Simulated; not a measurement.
**Electroresistance of Zr/AlN/NbC**

Wanted: the change of resistance of Zr/AlN/NbC with the barrier's polarity. The lower electrode is Zr hcp(0001), the upper one NbC rock salt(111); the barrier is AlN wurtzite(0001) (whole bilayers). In the first transport cell, after relaxation, the nearest pair of electrode and barrier is Zr–N at 2.50 Å, at a slant, at the lower face and C–N at 2.42 Å, along the normal, at the upper one. All share a net of side 3.13 Å, which strains the lower electrode by -3.1 %, the upper one by -1.6 % and the barrier by +0.0 %, against typed lattice constants near PBE's. The first steps treat the bulk electrodes alone.

Program: an electronic-structure code. Level of theory: PBE DFT, plane waves, PAW files, in the first sound run; inputs show where later runs differ. Results are calculated unless marked as measured.

Most raw output is cut from this account.

### 1. Set-up

Symmetry: P6_3/mmc, No. 194, hexagonal system. The conventional cell has a = 3.130 Å, b = 3.130 Å, c = 5.282 Å, α = 90.00°, β = 90.00°, γ = 120.00°. Nearest to Zr lie 12 Zr at 3.13 to 3.20 Å.

### 2. Layer spacing of the electrode, 2 atoms, electrode Zr hcp(0001)

The electrode is held to the junction's net and relaxed along the normal; its spacing is used for the ideal lead layers.

Input file input.yaml:

```yaml
crystal:
  lattice:
    - [3.13, 0.0, 0.0]
    - [-1.565, 2.7106595138, 0.0]
    - [0.0, 0.0, 5.2820433437]
  atoms:
    - { symbol: Zr, position: [0.0, 0.0, 0.0] }
    - { symbol: Zr, position: [0.3333333333, 0.6666666667, 0.5] }
kpoints:
  mp_grid: { grid: [12, 12, 6] }
scf:
  occupations: { method: fermi_dirac, width: 0.1 }
  max_iter: 150
hamiltonian:
  xc: pbe
relax:
  f_tol: 0.01
  max_steps: 40
  cell: { fix: [a, b, angles] }
```

On the command line:

```console
> dft run input.yaml --threads 4 --pin off --max-ram 12288MiB --backend cpu --events-out ev --progress --plain --runs-dir out
```

The job ended after 3 s (4 threads of Arm Neoverse V1, shared host; peak memory 0.37 GiB; 11 s of CPU time).

Step by step:

| step | energy less that of the first step (eV) | largest force component (eV/Å) | pressure (GPa) | volume (Å³) |
| --- | --- | --- | --- | --- |
| 1 | 0.0000 | 0.0000 | 4.06 | 44.81 |
| 2 | -0.0013 | 0.0000 | 2.67 | 45.40 |
| 3 | -0.0017 | 0.0000 | 3.07 | 45.23 |
| 4* | -0.0017 | 0.0000 | 3.07 | 45.23 |

Relaxation steps marked * repeat the geometry before them on a plane-wave basis chosen anew for their cell, so energy and pressure can jump there.

The run keeps the 24 symmetry operations that it works with, so distortions that break them were not tested.

| conventional cell, symmetrised | before | after | change |
| --- | --- | --- | --- |
| a (Å) | 3.130 | 3.130 | -0.0 % |
| b (Å) | 3.130 | 3.130 | -0.0 % |
| c (Å) | 5.282 | 5.330 | +0.9 % |
| volume (Å³/atom) | 22.41 | 22.61 | +0.9 % |

The relaxed structure:

```
Zr
1.0
     3.13000    0.00000    0.00000
    -1.56500    2.71066    0.00000
     0.00000    0.00000    5.33044
Zr
2
Direct
  0.00000 0.00000 0.00000
  0.33333 0.66667 0.50000
```

This step gave:

```
free energy  : -8367.6606 eV
Fermi energy : 14.43 eV
pressure     : 3.067 GPa
```

The cell grew by 0.9 % in volume.

### 3. Layer spacing of the electrode, 6 atoms, electrode NbC rock salt(111)

System of this step: NbC. Symmetry: R-3m, No. 166, trigonal system. Conventional cell: a = 3.130 Å, b = 3.130 Å, c = 7.883 Å, α = 90.00°, β = 90.00°, γ = 120.00°. Nb has 6 C at 2.23 Å nearest. Nearest to C lie 6 Nb at 2.23 Å. Farther neighbours are not listed.

input.yaml, the sections that differ from step 2:

```yaml
crystal:
  lattice:
    - [3.13, 0.0, 0.0]
    - [-1.565, 2.7106595138, 0.0]
    - [0.0, 0.0, 7.8833566515]
  atoms:
    - { symbol: Nb, position: [0.0, 0.0, 0.0] }
    - { symbol: C, position: [0.3333333333, 0.6666666667, 0.1666666667] }
    - { symbol: Nb, position: [0.6666666667, 0.3333333333, 0.3333333333] }
    - { symbol: C, position: [0.0, 0.0, 0.5] }
    - { symbol: Nb, position: [0.3333333333, 0.6666666667, 0.6666666667] }
    - { symbol: C, position: [0.6666666667, 0.3333333333, 0.8333333333] }
kpoints:
  mp_grid: { grid: [12, 12, 4] }
# scf, hamiltonian, relax: as in step 2
```

Elapsed: 6.2 s, on 4 threads; peak memory 0.44 GiB; 23 s of CPU time.

Step by step:

| step | energy less that of the first step (eV) | largest force component (eV/Å) | pressure (GPa) | volume (Å³) |
| --- | --- | --- | --- | --- |
| 1 | 0.0000 | 0.0000 | 3.69 | 66.89 |
| 2 | -0.0015 | 0.0000 | 7.05 | 66.19 |
| 3 | -0.0039 | 0.0000 | 5.40 | 66.53 |
| 4* | -0.0034 | 0.0000 | 5.39 | 66.53 |

Relaxation steps marked * repeat the geometry before them on a plane-wave basis chosen anew for their cell, so energy and pressure can jump there.

The run keeps the 36 symmetry operations that it works with, so distortions that break them were not tested.

| conventional cell, symmetrised | before | after | change |
| --- | --- | --- | --- |
| a (Å) | 3.130 | 3.130 | -0.0 % |
| b (Å) | 3.130 | 3.130 | -0.0 % |
| c (Å) | 7.883 | 7.841 | -0.5 % |
| volume (Å³/atom) | 11.15 | 11.09 | -0.5 % |

Final coordinates:

```xyz
6
Lattice="3.1300 0.0000 0.0000 -1.5650 2.7107 0.0000 0.0000 0.0000 7.8413" Properties=species:S:1:pos:R:3 pbc="T T T"
Nb    0.0000    0.0000    0.0000
C     0.0000    1.8071    1.3069
Nb    1.5650    0.9036    2.6138
C     0.0000    0.0000    3.9206
Nb    0.0000    1.8071    5.2275
C     1.5650    0.9036    6.5344
```

This step gave:

```
free energy  : -14412.9383 eV
Fermi energy : 18.95 eV
pressure     : 5.388 GPa
```

The cell shrank by 0.5 % in volume.

### 4. Relaxing the interfaces, box 38.8 Å, polarity N face on the lower electrode

System of this step: Zr/AlN/NbC. The cell holds 16 atoms: 4 Zr, 4 N, 4 Al, 2 C and 2 Nb. Cell: a = 3.130 Å, b = 3.130 Å, c = 38.829 Å, α = 90.0°, β = 90.0°, γ = 120.0°. Vacuum lies along c.

The starting distances are typed guesses, too rough for a quantity that is exponential in distance. A short slab in vacuum serves: only the barrier and the layers next to it are taken over, and later cells can add or drop layers in the barrier's middle. The dipole correction removes the field that unlike faces would set up across the vacuum.

Input file input.yaml:

```yaml
crystal:
  lattice:
    - [3.13, 0.0, 0.0]
    - [-1.565, 2.7106595138, 0.0]
    - [0.0, 0.0, 38.8290754038]
  atoms:
    - { symbol: Zr, position: [0.33333333, 0.66666667, 0.2060311742] }
    - { symbol: Zr, position: [0.0, 0.0, 0.2740477738] }
    - { symbol: Zr, position: [0.33333333, 0.66666667, 0.3420643733] }
    - { symbol: Zr, position: [0.0, 0.0, 0.4100809728] }
    - { symbol: "N", position: [0.33333333, 0.66666667, 0.4549435415] }
    - { symbol: Al, position: [0.66666667, 0.33333333, 0.4701991198] }
    - { symbol: "N", position: [0.66666667, 0.33333333, 0.5195858224] }
    - { symbol: Al, position: [0.33333333, 0.66666667, 0.5348414007] }
    - { symbol: "N", position: [0.33333333, 0.66666667, 0.5842281034] }
    - { symbol: Al, position: [0.66666667, 0.33333333, 0.5994836816] }
    - { symbol: "N", position: [0.66666667, 0.33333333, 0.6488703843] }
    - { symbol: Al, position: [0.33333333, 0.66666667, 0.6641259626] }
    - { symbol: C, position: [0.66666667, 0.33333333, 0.692455249] }
    - { symbol: Nb, position: [0.0, 0.0, 0.7262931079] }
    - { symbol: C, position: [0.33333333, 0.66666667, 0.7601309668] }
    - { symbol: Nb, position: [0.66666667, 0.33333333, 0.7939688258] }
kpoints:
  mp_grid: { grid: [8, 8, 1] }
scf:
  occupations: { method: fermi_dirac, width: 0.1 }
  max_iter: 150
hamiltonian:
  xc: pbe
efield:
  axis: 3
  dipole_correction: true
relax:
  f_tol: 0.04
  max_steps: 90
output:
  forces: true
```

Elapsed: 65 s, on 4 threads; peak memory 0.94 GiB.

The steps of the relaxation:

| step | energy less that of the first step (eV) | largest force component (eV/Å) |
| --- | --- | --- |
| 1 | 0.0000 | 3.0563 |
| 2 | -0.4890 | 2.0437 |
| 3 | -0.6920 | 1.4944 |
| 4 | -0.8936 | 1.4887 |
| 5 | -1.1481 | 1.3317 |
| 6 | -0.9526 | 2.4922 |
| 7 | -1.2565 | 0.3873 |
| 8 | -1.2703 | 0.3433 |
| 9 | -1.2753 | 0.1487 |
| 10 | -1.2773 | 0.0530 |
| 11 | -1.2775 | 0.0183 |

Relaxation step 6 was tried and not accepted.

Forces are held to the 6 operations that the run works with; a distortion that breaks them can't arise in this run.

The atoms that moved most (Å):

| atom | dx | dy | dz | length |
| --- | --- | --- | --- | --- |
| C13 | 0.000 | 0.000 | 0.600 | 0.600 |
| C15 | 0.000 | 0.000 | 0.553 | 0.553 |
| Nb14 | 0.000 | 0.000 | 0.413 | 0.413 |
| Nb16 | 0.000 | 0.000 | 0.346 | 0.346 |
| Zr2 | 0.000 | 0.000 | -0.335 | 0.335 |
| Zr3 | 0.000 | 0.000 | -0.270 | 0.270 |
| N5 | 0.000 | 0.000 | -0.223 | 0.223 |
| Zr1 | 0.000 | 0.000 | -0.206 | 0.206 |

This step gave:

```
free energy  : -30036.0872 eV
Fermi energy : 7.446 eV
```

The largest force component on a free atom ends at 0.018 eV/Å. At one or more of this run's solves the program warned of density in the dipole ramp over its bound, where dipole, forces and levels can be off.

### 5. The open system: T(E), polarity N face on the lower electrode, gap between the electrodes 11.77 Å

This step: PBE DFT, plane waves, PAW files; ballistic transmission by layer matching between semi-infinite leads.

System of this step: Zr/AlN/NbC. The cell holds 34 atoms: 11 Zr, 4 N, 4 Al, 8 C and 7 Nb. Cell: a = 3.130 Å, b = 3.130 Å, c = 70.579 Å, α = 90.0°, β = 90.0°, γ = 120.0°. Regions: left electrode, 11 atoms (11 Zr); barrier, 8 atoms (4 N and 4 Al); right electrode, 15 atoms (8 C and 7 Nb). Vacuum lies along c.

The relaxed core is set between ideal electrode layers (this cell holds 8 atomic planes between the electrodes; where that differs from the relaxed slab, whole periods were copied in or cut out without a new relaxation), which the solver continues as semi-infinite leads. A wide energy window on a coarse mesh (12×12) shows where the Fermi level lies against the barrier's bands; the projected density of states shows how far the metals' states reach in.

Input file input.yaml:

```yaml
crystal:
  lattice:
    - [3.13, 0.0, 0.0]
    - [-1.565, 2.7106595138, 0.0]
    - [0.0, 0.0, 70.5792563928]
  atoms:
    - { symbol: Zr, position: [0.0, 0.0, 0.0991792824] }
    - { symbol: Zr, position: [0.33333333, 0.66666667, 0.1369413823] }
    - { symbol: Zr, position: [0.0, 0.0, 0.1747034823] }
    - { symbol: Zr, position: [0.33333333, 0.66666667, 0.2124655823] }
    - { symbol: Zr, position: [0.0, 0.0, 0.2502276822] }
    - { symbol: Zr, position: [0.33333333, 0.66666667, 0.2879897822] }
    - { symbol: Zr, position: [0.0, 0.0, 0.3257518821] }
    - { symbol: Zr, position: [0.33333333, 0.66666667, 0.3635139821] }
    - { symbol: Zr, position: [0.0, 0.0, 0.4012760821] }
    - { symbol: Zr, position: [0.33333333, 0.66666667, 0.439038182] }
    - { symbol: Zr, position: [0.0, 0.0, 0.4773846849] }
    - { symbol: "N", position: [0.33333333, 0.66666667, 0.501809909] }
    - { symbol: Al, position: [0.66666667, 0.33333333, 0.5117106404] }
    - { symbol: "N", position: [0.66666667, 0.33333333, 0.5381703427] }
    - { symbol: Al, position: [0.33333333, 0.66666667, 0.5474681524] }
    - { symbol: "N", position: [0.33333333, 0.66666667, 0.5740033133] }
    - { symbol: Al, position: [0.66666667, 0.33333333, 0.5833376526] }
    - { symbol: "N", position: [0.66666667, 0.33333333, 0.6098973864] }
    - { symbol: Al, position: [0.33333333, 0.66666667, 0.6209816876] }
    - { symbol: C, position: [0.66666667, 0.33333333, 0.6441324045] }
    - { symbol: Nb, position: [0.0, 0.0, 0.6601067802] }
    - { symbol: C, position: [0.33333333, 0.66666667, 0.6786232369] }
    - { symbol: Nb, position: [0.66666667, 0.33333333, 0.6971396937] }
    - { symbol: C, position: [0.0, 0.0, 0.7156561504] }
    - { symbol: Nb, position: [0.33333333, 0.66666667, 0.7341726071] }
    - { symbol: C, position: [0.66666667, 0.33333333, 0.7526890638] }
    - { symbol: Nb, position: [0.0, 0.0, 0.7712055206] }
    - { symbol: C, position: [0.33333333, 0.66666667, 0.7897219773] }
    - { symbol: Nb, position: [0.66666667, 0.33333333, 0.808238434] }
    - { symbol: C, position: [0.0, 0.0, 0.8267548907] }
    - { symbol: Nb, position: [0.33333333, 0.66666667, 0.8452713474] }
    - { symbol: C, position: [0.66666667, 0.33333333, 0.8637878042] }
    - { symbol: Nb, position: [0.0, 0.0, 0.8823042609] }
    - { symbol: C, position: [0.33333333, 0.66666667, 0.9008207176] }
kpoints:
  mp_grid: { grid: [12, 12, 1] }
scf:
  occupations: { method: fermi_dirac, width: 0.1 }
  max_iter: 150
hamiltonian:
  xc: pbe
output:
  transmission:
    kmesh: [12, 12]
    e_range: [-2, 3]
    de: 0.1
    leads: [[4, 6], [26, 28]]
  dos: { projected: true, e_range: [-6, 5], de: 0.05 }
  write_potential: true
  write_density: true
  volumetric_format: npy
  elf: true
```

Run time: 3.9 min. Hardware: 4 threads; peak memory 3.7 GiB.

This run has no spin polarisation although its electron count is odd.

This step gave:

| Quantity | Value |
| --- | --- |
| free energy | -83593.5075 eV |
| Fermi energy | 11.39 eV |
| level to which the leads are filled | 0 eV from the Fermi level |
| transmission at the Fermi level (a spin, zone mean) | 3.15e-4 |
| channels of the lower lead | 0.6597 |
| channels of the upper lead | 1.25 |
| potential step in the lower lead | 60.7 meV |
| potential step in the upper lead | 13.6 meV |

One spin. The transmission, zone mean by energy, zero at the Fermi level:

energy (eV), transmission, zone mean and a bar:
```
    -2.00     0.0012 ##
    -1.80     0.0000 
    -1.50     0.0000 
    -1.30     0.0001 
    -1.00     0.0003 
    -0.80     0.0009 #
    -0.60     0.0011 ##
    -0.30     0.0009 #
    -0.10     0.0006 #
     0.00     0.0003 
     0.10     0.0004 #
     0.40     0.0004 #
     0.60     0.0006 #
     0.90     0.0012 ##
     1.10     0.0014 ##
     1.30     0.0012 ##
     1.60     0.0012 ##
     1.80     0.0012 ##
     2.00     0.0053 ########
     2.10     0.0195 ############################
     2.30     0.0142 ####################
     2.50     0.0210 ##############################
     2.80     0.0051 #######
     3.00     0.0098 ##############
```

One spin. Open channels, zone mean against energy, zero at the Fermi level:

| energy (eV) | lower lead | upper lead |
| --- | --- | --- |
| -2.00 | 0.868 | 0.417 |
| -1.80 | 0.743 | 0.333 |
| -1.70 | 0.493 | 0.333 |
| -1.50 | 0.618 | 0.451 |
| -1.30 | 0.812 | 0.514 |
| -1.10 | 0.938 | 0.604 |
| -1.00 | 1.24 | 0.812 |
| -0.80 | 1.35 | 0.938 |
| -0.60 | 1.27 | 0.965 |
| -0.40 | 0.771 | 1.01 |
| -0.30 | 0.729 | 0.972 |
| -0.10 | 0.618 | 1.25 |
| 0.00 | 0.660 | 1.25 |
| 0.10 | 0.896 | 1.33 |
| 0.20 | 1.31 | 1.29 |
| 0.40 | 1.26 | 1.39 |
| 0.60 | 1.15 | 1.39 |
| 0.80 | 1.28 | 1.60 |
| 0.90 | 1.06 | 1.72 |
| 1.10 | 0.847 | 1.72 |
| 1.30 | 1.08 | 1.81 |
| 1.40 | 0.910 | 1.43 |
| 1.60 | 1.37 | 1.76 |
| 1.80 | 1.12 | 1.93 |
| 2.00 | 1.08 | 2.24 |
| 2.10 | 1.12 | 2.33 |
| 2.30 | 1.12 | 1.96 |
| 2.50 | 1.24 | 1.48 |
| 2.70 | 1.28 | 1.27 |
| 2.80 | 1.34 | 1.40 |
| 3.00 | 1.09 | 1.15 |

Transmission over k1 and k2. At 0.0000 eV from the Fermi level.

Ten even steps from '_' (0.00 × 1e-3) to '@' (5.09 × 1e-3):
```
________________________
________________________
________________________
________..__..__________
__________++++__________
%%______..++@@++..______
____________++++________
____________..__..______
________________________
________________________
________________________
%%__________%%__________
```
Columns: k1 (b1) from -0.5 to 0.417; rows upwards: k2 (b2) from -0.5 to 0.417.

Open channels of the lower lead over k1 and k2. At 0.0000 eV from the Fermi level.

Values, 12 rows by 12 columns:
```
0.00 0.00 0.00 0.00 0.00 0.00 0.00 0.00 2.00 2.00 2.00 2.00
0.00 0.00 0.00 0.00 2.00 0.00 0.00 0.00 0.00 2.00 0.00 2.00
2.00 0.00 0.00 0.00 0.00 0.00 0.00 0.00 0.00 2.00 2.00 2.00
0.00 0.00 2.00 0.00 2.00 1.00 2.00 0.00 2.00 0.00 0.00 2.00
0.00 0.00 0.00 0.00 1.00 2.00 2.00 1.00 0.00 0.00 0.00 0.00
1.00 0.00 0.00 0.00 2.00 2.00 2.00 2.00 2.00 0.00 0.00 0.00
0.00 0.00 0.00 0.00 0.00 1.00 2.00 2.00 1.00 0.00 0.00 0.00
0.00 2.00 0.00 0.00 2.00 0.00 2.00 1.00 2.00 0.00 2.00 0.00
2.00 2.00 2.00 2.00 0.00 0.00 0.00 0.00 0.00 0.00 0.00 0.00
0.00 2.00 0.00 2.00 0.00 0.00 0.00 0.00 2.00 0.00 0.00 0.00
0.00 2.00 2.00 2.00 2.00 0.00 0.00 0.00 0.00 0.00 0.00 0.00
1.00 0.00 0.00 2.00 0.00 0.00 1.00 0.00 0.00 2.00 0.00 0.00
```
Columns: k1 (b1) from -0.5 to 0.417; rows upwards: k2 (b2) from -0.5 to 0.417.

Open channels of the upper lead over k1 and k2. At 0.0000 eV from the Fermi level.

Values, 12 rows by 12 columns:
```
1.00 1.00 1.00 2.00 2.00 1.00 1.00 1.00 1.00 1.00 1.00 1.00
1.00 1.00 1.00 1.00 1.00 1.00 1.00 1.00 1.00 1.00 0.00 1.00
2.00 2.00 1.00 1.00 1.00 1.00 1.00 1.00 2.00 2.00 1.00 1.00
1.00 2.00 1.00 1.00 2.00 2.00 2.00 1.00 1.00 2.00 1.00 1.00
1.00 1.00 1.00 1.00 2.00 2.00 2.00 2.00 1.00 1.00 1.00 1.00
1.00 1.00 1.00 1.00 2.00 2.00 3.00 2.00 2.00 1.00 1.00 1.00
1.00 1.00 1.00 1.00 1.00 2.00 2.00 2.00 2.00 1.00 1.00 1.00
1.00 1.00 1.00 2.00 1.00 1.00 2.00 2.00 2.00 1.00 1.00 2.00
2.00 1.00 1.00 2.00 2.00 1.00 1.00 1.00 1.00 1.00 1.00 2.00
1.00 1.00 0.00 1.00 1.00 1.00 1.00 1.00 1.00 1.00 1.00 1.00
1.00 1.00 1.00 1.00 1.00 1.00 1.00 1.00 2.00 2.00 1.00 1.00
1.00 1.00 1.00 2.00 1.00 1.00 1.00 1.00 1.00 2.00 1.00 1.00
```
Columns: k1 (b1) from -0.5 to 0.417; rows upwards: k2 (b2) from -0.5 to 0.417.

Projected DOS an atom over height of the atomic layer and energy from the Fermi level. Layers: Zr Zr Zr Zr Zr Zr Zr Zr Zr Zr Zr N Al N Al N Al N Al C Nb C Nb C Nb C Nb C Nb C Nb C Nb C; projections on atoms miss part of the total, and the computed bands can run out at the top of the range; a column is the mean of 3 neighbouring layers, the last of those left over.

Ten even steps from '0' (0.00 states/eV) to '9' (1.98 states/eV), each cell a mean:
```
666400224232
566300123222
677300113222
878400112112
888400011112
644300012127
655400011126
777300111113
766300211014
455500111125
665502200012
666202200011
555203110113
344104111123
122024111110
000024222241
000133366560
000332399950
000322255540
000212122220
000211122220
000112122210
```
Columns: height of the atomic layer (Å) from 9.67 to 63.6 (not evenly spaced); rows upwards: energy from the Fermi level (eV) from -6 to 1.95.

ELF in the ca plane at fractional y = 0.667, with atoms of Zr and N and Al and C and Nb within 0.2 Å of it. It is the smooth field of the valence electrons, not physical close to the nuclei.

Ten even steps from '0' (0.02) to '9' (0.87), each cell a mean:
```
24531243212343124521133212467873112332124678
24531243212343124531122212467874101222124678
12221221233123212211477631357763136787313577
32234314788513432115899851124420489999511244
66666427847833664238846962011000598458610110
76677427736833664248835862010000598358610010
43334314888523432126889961123200489899510233
12222321344123222212578731257762246887312467
```
Columns run along c (16.0 Å, from fractional 0.39 to 0.62 of the cell), rows up along a (3.1 Å). Atoms in or near the plane, at fractional coordinates: Zr at (0.44, 0.33), N at (0.50, 0.33), Al at (0.55, 0.33), N at (0.57, 0.33).

Electrostatic potential energy in the ca plane at fractional y = 0.667, with atoms of Zr and N and Al and C and Nb within 0.2 Å of it. With pseudopotentials it is smooth inside the atoms' cores, unlike the true potential.

Values in eV, 5 rows by 16 columns, each cell a mean:
```
 10  12   9   3  12  12  12   9  -6   5   5  -6   7   9  10   6
  5   9   9   6  13   7   8  11   1   6   6   0   9   1   3   8
 -3   0 -21   7  12  -1  -2  12  11  -9 -10  10   9 -34 -27  10
 -1  -1 -35   4  11  -1  -2  12  12 -17 -18  11   8 -40 -34  10
  0   6   5   9  13   3   3  12   5   5   5   5  10 -10  -6  10
```
Columns run along c (16.0 Å, from fractional 0.54 to 0.77 of the cell; values clipped at the 3rd and 97th percentile), rows up along a (3.1 Å). Atoms in or near the plane, at fractional coordinates: Al at (0.55, 0.33), N at (0.57, 0.33), Al at (0.62, 0.33), C at (0.68, 0.33), Nb at (0.73, 0.33).

Valence density in the ca plane at fractional y = 0.667, with atoms of Zr and N and Al and C and Nb within 0.2 Å of it. It is the smooth field of the valence electrons, not physical close to the nuclei.

Ten steps, logarithmic in the rise over the least value, from '0' (0.1 e/Å³) to '9' (5.0 e/Å³), each cell a mean:
```
12344421112322123444323455565433345555544333
12345421012221123444323455565433346655544333
22344422234442123443322344444444444444444554
21233222457764211332122233334566654333347887
21121003579975201210002221224677754222358999
21111003579975200110001211224677754222358999
21123212467764211232112222234566653323347998
22234322234543112343222344444445444444444565
```
Columns run along c (16.0 Å, from fractional 0.52 to 0.75 of the cell), rows up along a (3.1 Å). Atoms in or near the plane, at fractional coordinates: Al at (0.55, 0.33), N at (0.57, 0.33), Al at (0.62, 0.33), C at (0.68, 0.33), Nb at (0.73, 0.33).

At the Fermi level the transmission is 3.2e-4, as a zone mean for one spin on this coarse mesh. At the Fermi level the layers of this cell's barrier hold from 0.0038 to 0.100 states an eV and atom. In the worse lead the potential repeats within 61 meV, which the program flags as too much for a lead, so G carries that doubt.

(Part 1 of 3 ends here.)

[Logs are printed without paths, hosts, clocks, repeated set-up lines and the standing remarks that a program may print on its own settings, such as how far it seeks lower states.]

[Hosts, paths, dates, database ids (printed as entryN), source tags and the programs' standing remarks are cut or masked in the printed files.]
